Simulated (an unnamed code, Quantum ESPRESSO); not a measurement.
# WSi2N4, 1 layer against a metal electrode: the electrode's level over the Fermi level at a withheld member of a series

How the rows were computed: Quantum ESPRESSO 7.5, PBE, GBRV ultrasoft. The slab is relaxed neutral under PBE-D3(BJ), then held. ESM with bc3: vacuum below and a metal electrode about 6 Å above the top atoms. Fermi-Dirac smearing of 0.004 Ry and a dense mesh. Charges are set per cell from the starting area. The series steps the charge of the slab (positive: electrons removed).

| charge of the slab | electrode's level over the Fermi level (eV) |
| --- | --- |
| 1 ×10¹³ e/cm² | 6.307 |
| 2 ×10¹³ e/cm² | 7.380 |
| 4.5 ×10¹³ e/cm² | 10.023 |
| 6 ×10¹³ e/cm² | 11.605 |
| 7 ×10¹³ e/cm² | 12.661 |
| 8 ×10¹³ e/cm² | 13.717 |

**Question.** What is the electrode's level over the Fermi level at 3 ×10¹³ e/cm²?

By hand: The rows at 2 ×10¹³ e/cm² and 4.5 ×10¹³ e/cm² give a slope of (10.023 − (7.380))/(4.5 − (2)) = 1.057, so a straight line gives 8.437 eV. A parabola through these and the row at 1 ×10¹³ e/cm² gives 8.444 eV.

**The withheld run.** 8.439 eV. The line misses by −0.002 and the parabola by +0.005 eV. Both misses are under 5 % of the step from the nearer row.

**Limits.** Vacuum fills the gap; ions don't answer the charge; added electrons can spill towards the electrode at the most negative charges. Charges count on the starting cell, which the relaxation changed by some per cent. Members without a usable value, or on the other side of zero field or charge, are not listed.

Measured cost of this study's runs, whether or not they are used above (Quantum ESPRESSO's pw.x, SCF, PBE, Si2WN4, 7 atoms, k-mesh 30×30×1, cutoff 40 Ry): 10 runs, 82 s to 1.9 min each, on 4 MPI ranks of Intel Xeon 6975P-C (Granite Rapids), shared host.
